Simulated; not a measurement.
# N2 on Au(111), bridge start, 2x2 cell: work function, bands and core levels, part 5 of 5

Aim: how the adsorbate changes the work function, the valence spectrum and the core levels in N2 on Au(111), bridge start, 2x2 cell.

DFT, PBE, plane-wave PAW, scalar-relativistic; PAW set soft_1 (the session's first sound run).

So far, work function, upper face (eV): step 2 (the clean face, PBE) 5.26; step 3 (relaxation, PBE) 5.11; step 4 (layer-resolved bands, DOS and potential, PBE) 5.11; step 5 (with spin–orbit coupling, PBE spin-orbit) 5.14.

## Step 9: Z+1 stand-in on atom 5

System of this step: HgAu15N2. The cell holds 18 atoms: 2 N, 15 Au and 1 Hg. Its edges and angles: a = 5.883 Å, b = 5.883 Å, c = 24.775 Å, α = 90.0°, β = 90.0°, γ = 60.0°. It derives from Au. Regions: ad, 2 atoms (2 N); L1, 4 atoms (3 Au and 1 Hg); L2, 4 atoms (4 Au); L3, 4 atoms (4 Au); rest, 4 atoms (4 Au). Vacuum lies along c.

The same swap on atom 5.

input.yaml reads:

```yaml
crystal:
  lattice:
    - [5.8831284195, 0.0, 0.0]
    - [2.9415642097, 5.094938665, 0.0]
    - [0.0, 0.0, 24.7753313595]
  atoms:
    - { symbol: "N", position: [0.2092507707, 0.0901572117, 0.7886750212] }
    - { symbol: "N", position: [0.2928188391, -0.081883327, 0.7617271532] }
    - { symbol: Au, position: [-3.4097e-05, 1.5931e-05, 0.5921734299] }
    - { symbol: Au, position: [0.5000347177, 1.55521e-05, 0.5921722123] }
    - { symbol: Hg, position: [7.1865e-06, 0.5000005148, 0.5921605429] }
    - { symbol: Au, position: [0.5000160093, 0.4999826918, 0.5921834215] }
    - { symbol: Au, position: [0.833325002, 0.3333452483, 0.4950998565] }
    - { symbol: Au, position: [0.3333374291, 0.3333459684, 0.4950996147] }
    - { symbol: Au, position: [0.8333440772, 0.8333216152, 0.4950936292] }
    - { symbol: Au, position: [0.3333381438, 0.8333312242, 0.4951115952] }
    - { symbol: Au, position: [0.166666667, 0.166666667, 0.399662752] }
    - { symbol: Au, position: [0.666666667, 0.166666667, 0.399662752] }
    - { symbol: Au, position: [0.166666667, 0.666666667, 0.399662752] }
    - { symbol: Au, position: [0.666666667, 0.666666667, 0.399662752] }
    - { symbol: Au, position: [0.0, 0.0, 0.302720472] }
    - { symbol: Au, position: [0.5, 0.0, 0.302720472] }
    - { symbol: Au, position: [0.0, 0.5, 0.302720472] }
    - { symbol: Au, position: [0.5, 0.5, 0.302720472] }
kpoints:
  mp_grid: { grid: [6, 6, 1] }
scf:
  occupations: { method: fermi_dirac, width: 0.05 }
  n_extra_bands: 16
hamiltonian:
  xc: pbe
  pseudopotentials: { kind: paw, paw: { folder: soft_1 } }
output:
  forces: true
  write_potential: true
  volumetric_format: []
efield:
  axis: 3
  dipole_correction: true
```

Started as:

```bash
$ dft run input.yaml --threads 8 --pin off --max-ram 40960MiB --backend cuda --events-out ev --progress --plain --runs-dir out
```

Numbers of over 12 decimals in the logs are rounded to 6 here.

Log:

```text
[...]
Crystal: 18 atoms, lattice volume = 742.620 Å³
Basis set: ecut = 420 eV, 14459 PW (Γ), exchange–correlation on 80×80×360 points (8 copies of the dense FFT grid, shifted against one another)
Bands: 174, of which v1, the nominal top of the filled ones, is band 158 counted from 1 (157 counted from 0)
Symmetry: 1 space group operations
[...]
k-points: 20 of 36 (time reversal used)
[...]
SCF iter   1: F=—  HF=-211853.440540 eV  |F-HF|=—  |Δ(HF+E_count)|=         —  Δρ=4.45e-2  dr2=1.54e1  ethr=3.10e-3  p=-0.000 e·Å  D=-1.81e-6 V/Å  ΔV_dip=0.00 eV  dr2_dipole=4.20e-2  V_vac-E_F(+/−)=4.21/4.21 eV  ⟨swp⟩=6.2  Hψ=13305  notcnv=0  defer=6
[...]
SCF iter   6: F=—  HF=-211849.102316 eV  |F-HF|=—  |Δ(HF+E_count)|=   1.51e-3  Δρ=4.91e-4  dr2=3.38e-3  ethr=7.55e-6  p=0.025 e·Å  D=6.13e-3 V/Å  ΔV_dip=-0.15 eV  dr2_dipole=7.24e-4  V_vac-E_F(+/−)=4.94/5.10 eV  ⟨swp⟩=2.2  Hψ=5381  notcnv=0  defer=96
[...]
SCF 1 converged in 11 iterations: F = -211849.105406 eV  dr2 = 4.57e-8
[...]
SCF converged after 11 iterations
[...]
```

Run time: 3.7 s. Hardware: 1 × NVIDIA GB200 with 8 threads of Arm Neoverse V2, shared host; peak memory 1.6 GiB.

This step gave:

```yaml
free_energy: -211849.1054 eV
energy_at_zero_smearing: -211849.0773 eV
fermi_energy: 4.638 eV
```

## Step 10: Z+1 stand-in on atom 11

System of this step: HgAu15N2. The cell holds 18 atoms: 2 N, 15 Au and 1 Hg. Its edges and angles: a = 5.883 Å, b = 5.883 Å, c = 24.775 Å, α = 90.0°, β = 90.0°, γ = 60.0°. It derives from Au. Regions: ad, 2 atoms (2 N); L1, 4 atoms (4 Au); L2, 4 atoms (4 Au); L3, 4 atoms (1 Hg and 3 Au); rest, 4 atoms (4 Au). Vacuum lies along c.

The same swap on atom 11.

input.yaml: that of step 9 with these lines changed.

```diff
@@ -10,3 +10,3 @@
     - { symbol: Au, position: [0.5000347177, 1.55521e-05, 0.5921722123] }
-    - { symbol: Hg, position: [7.1865e-06, 0.5000005148, 0.5921605429] }
+    - { symbol: Au, position: [7.1865e-06, 0.5000005148, 0.5921605429] }
     - { symbol: Au, position: [0.5000160093, 0.4999826918, 0.5921834215] }
@@ -16,3 +16,3 @@
     - { symbol: Au, position: [0.3333381438, 0.8333312242, 0.4951115952] }
-    - { symbol: Au, position: [0.166666667, 0.166666667, 0.399662752] }
+    - { symbol: Hg, position: [0.166666667, 0.166666667, 0.399662752] }
     - { symbol: Au, position: [0.666666667, 0.166666667, 0.399662752] }
```

Log:

```text
[...]
Crystal: 18 atoms, lattice volume = 742.620 Å³
Basis set: ecut = 420 eV, 14459 PW (Γ), exchange–correlation on 80×80×360 points (8 copies of the dense FFT grid, shifted against one another)
Bands: 174, of which v1, the nominal top of the filled ones, is band 158 counted from 1 (157 counted from 0)
Symmetry: 1 space group operations
[...]
k-points: 20 of 36 (time reversal used)
[...]
SCF iter   1: F=—  HF=-211853.200947 eV  |F-HF|=—  |Δ(HF+E_count)|=         —  Δρ=4.44e-2  dr2=1.59e1  ethr=3.10e-3  p=-0.000 e·Å  D=-2.03e-6 V/Å  ΔV_dip=0.00 eV  dr2_dipole=1.27e-2  V_vac-E_F(+/−)=4.20/4.20 eV  ⟨swp⟩=6.2  Hψ=13382  notcnv=0  defer=9
[...]
SCF iter   6: F=—  HF=-211848.850769 eV  |F-HF|=—  |Δ(HF+E_count)|=   1.11e-3  Δρ=5.04e-4  dr2=3.06e-3  ethr=1.08e-5  p=0.004 e·Å  D=1.04e-3 V/Å  ΔV_dip=-0.03 eV  dr2_dipole=9.39e-6  V_vac-E_F(+/−)=5.05/5.08 eV  ⟨swp⟩=2.1  Hψ=5570  notcnv=0  defer=105
[...]
SCF 1 converged in 11 iterations: F = -211848.853675 eV  dr2 = 6.09e-8
[...]
SCF converged after 11 iterations
[...]
```

The job ended after 3.9 s (1 × NVIDIA GB200 with 8 threads; peak memory 1.6 GiB).

This step gave:

```yaml
free_energy: -211848.8537 eV
energy_at_zero_smearing: -211848.8291 eV
smearing_term_ts: 0.04914 eV
fermi_energy: 4.611 eV
```

## Step 11: Shifts from the Z+1 runs

An atom with a screened core hole acts like the next element, so the difference of two such total energies is the shift between the two sites; positive is more bound. Shifts count from the last listed atom of each element.

```
atom     region  replaced by  shell meant  free energy (eV)  shift (eV)
  N1  adsorbate            O           1s       -211364.365       -0.00
  N2  adsorbate            O           1s       -211364.365       +0.00
 Au4    layer 1           Hg           4f       -211849.106       -0.25
 Au5    layer 1           Hg           4f       -211849.105       -0.25
Au11    layer 3           Hg           4f       -211848.854       +0.00
```

The stand-in's nearest image is 5.9 Å away. The method gives no absolute levels and the same shift for every shell of an atom. Sites with equal energies can be equivalent by symmetry.

## Step 12: Summary of results

```
work function                                                                 : 5.11 eV
change from the clean face                                                    : -0.15 eV
Au 5d centre of the filled part above −10 eV, from the plotted curve, layer 1 : -3.53 eV
Au 5d centre of the filled part above −10 eV, from the plotted curve, layer 3 : -3.86 eV
Au core shifts among the listed atoms, from the last listed one               : -0.25 to +0.00 eV
```

**Reading.** The Fermi level of N2 on Au(111), bridge start, 2x2 cell lies 5.11 eV below the vacuum, a change of -0.15 eV from the clean face. Only the strongest levels a point were stored, too few to count surface states. After relaxation N2 stands 4.20 Å above the top layer, too far for a chemical bond. The bare lower face differs from the lower face of the clean 1×1 slab by 0.13 eV, a measure of the error from mesh and slab. Core shifts by the Z+1 route: Au -0.25 to +0.00 eV. Among the sites run, the most bound Au 4f level is that of Au11 (layer 3), bonded to 12 Au; the least bound, 0.25 eV shallower, that of Au4 (layer 1), tied with Au5, bonded to 9 Au. At 1486.7 eV the valence spectrum has its highest listed peaks within 13 eV at 2.0 eV (Au 5d), 2.6 eV (Au 5d) and 4.0 eV (Au 5d). The shell named is the one with most of the intensity, cross sections included, not always the one with most states there. With spin-orbit coupling on, the work function moves from 5.11 to 5.14 eV. The run has no spin polarisation and ends without a clear gap; magnetic or distorted states weren't searched for. The slab's own atoms span 7.2 Å, so bulk bands appear as a few quantum-well levels, and states of the two faces can mix. The program warns of density or levels in the vacuum in some of these runs, so vacuum levels and energy differences can be a little off.

[Logs are printed without paths, hosts, clocks, repeated set-up lines and the standing remarks that a program may print on its own settings, such as how far it seeks lower states.]

[Hosts, paths, dates, database ids (printed as entryN), source tags and the programs' standing remarks are cut or masked in the printed files.]

[Maps of the electrostatic potential energy from the program leave out the sawtooth potential of an applied field or a dipole correction, so their vacuum need not be flat; work functions include it.]
